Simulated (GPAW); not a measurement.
# Calculated records

```
! title: A 7-layer slab of Ir(111) in an electric field
! method: GPAW, PAW setups; slab in vacuum (and 2 further levels or steps)
! program: GPAW 26.7.0
! settings of one run: mode pw, cutoff 400 eV, PBE, k mesh (13, 13), fermi-dirac smearing, smearing width 0.1 eV, nbands 160, dipole on, probe 6.8 Å
! cost: 9 runs, 2.3 h in all on 1 thread of Intel Xeon 6975P-C (Granite Rapids), shared host (the runs of this entry)
! notes: The in-plane lattice was kept as typed, which isn’t the functional’s own and leaves some strain; spin-orbit coupling and temperature are left out.
! work function, both faces: 5.49 eV
! dipole along the normal: 4.8e-4 e Å, near the numerical noise
! induced dipole per field: 0.588 e Å per V/Å
! out-of-plane polarisability per area, α/(ε0 A): 16.7 Å
CELL_PARAMETERS angstrom
2.71529 0.00000 0.00000
1.35765 2.35151 0.00000
0.00000 0.00000 31.30215
ATOMIC_POSITIONS crystal
Ir 0.00000 0.00000 0.28752
Ir 0.33333 0.33333 0.35835
Ir 0.66667 0.66667 0.42917
Ir 0.00000 0.00000 0.50110
Ir 0.33333 0.33333 0.57292
Ir 0.66667 0.66667 0.64419
Ir 0.00000 0.00000 0.71430
```

[Logs are printed without paths, hosts, clocks, repeated set-up lines and the standing remarks that a program may print on its own settings, such as how far it seeks lower states.]

[Hosts, paths, dates, database ids (printed as entryN), source tags and the programs' standing remarks are cut or masked in the printed files.]
